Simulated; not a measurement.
# Y2CO2 monolayer: heat capacity C_V against temperature, fitted and tested on a withheld row

System: Y2CO2 monolayer, 1 C, 2 Y and 2 O in the cell. Cell as run: a = 3.492, b = 3.492, c = 33.706 Å, angles 90.0, 90.0, 120.0°, 5 atoms. From the study “Lattice dynamics of Y2CO2 monolayer”.

Method: DFT PBEsol, scalar-relativistic, plane waves, PAW; PAW set soft_1. Settings shared by all rows: cutoff 420 eV, 12×12×1 k-mesh, 6×6×1 q-mesh, Methfessel-Paxton occupations, smearing width 0.2 eV, PAW set soft 1. Values taken over the cell's volume include its vacuum. The program's warnings: symmetry narrowed by fft grid. In a sheet or slab the interpolated bending branch near Γ is rough, since the rotational sum rule isn't imposed. The starting cell was built on a prototype and not taken from a measurement. These are harmonic frequencies at zero temperature: anharmonic shifts, linewidths and thermal expansion are left out.

Harmonic thermodynamic functions per atom, from the density of states. Interpolated from a 6×6×1 q mesh.

Computed values, one withheld:

| temperature (K) | heat capacity C_V (J/mol-atom/K) |
| --- | --- |
| 0 | 0.00 |
| 100 | 10.20 |
| 200 | 17.53 |
| 300 | 20.92 |
| 400 | 22.49 |
| 500 | ? |
| 600 | 23.78 |
| 700 | 24.07 |
| 800 | 24.27 |
| 900 | 24.41 |
| 1000 | 24.50 |

What heat capacity C_V should the row at temperature = 500 K hold? Fit a suitable law to the other rows.

**Law.** At high temperature the harmonic heat capacity approaches 3R as C_V = 3R (1 − Θ²/20T² + b/T⁴), a parabola in 1/T², with Θ the second-moment Debye temperature. Only rows above 0.85 × 3R are used. In symbols, C_V = c0 + c1 w + c2 w², w = 10⁴/T², with heat capacity C_V in J/mol-atom/K.

**Fit.** Least squares on 6 rows gives c0 = 24.9302, c1 = -43.3866 and c2 = 69.5063.

| temperature (K) | w | computed | fit | computed − fit |
| --- | --- | --- | --- | --- |
| 400 | 0.0625 | 22.49 | 22.490 | 0.000 |
| 600 | 0.027778 | 23.78 | 23.779 | 0.001 |
| 700 | 0.020408 | 24.07 | 24.074 | -0.004 |
| 800 | 0.015625 | 24.27 | 24.269 | 0.001 |
| 900 | 0.012346 | 24.41 | 24.405 | 0.005 |
| 1000 | 0.01 | 24.50 | 24.503 | -0.003 |

The intercept, 24.93, stands against 3R = 24.94 J/(mol K). From the linear term, Θ = √(−20 × 10⁴ c1 / c0) = 590 K.

**Prediction.** At temperature = 500 K, w = 0.04, so the law predicts 23.306 J/mol-atom/K. The computed value is 23.31 J/mol-atom/K, within one unit of its last digit of the prediction. The row lies between fitted rows, so this is an interpolation. The miss is of the size of the rounding of the printed values.

Cost of the run (DFPT phonons, PBEsol, Y2CO2, 5 atoms, k-mesh 12×12×1, cutoff 420 eV, q-mesh 6×6×1): 24 min of wall time on 4 threads of Arm Neoverse V2, shared host.

[Hosts, paths, dates, database ids (printed as entryN), source tags and the programs' standing remarks are cut or masked in the printed files.]
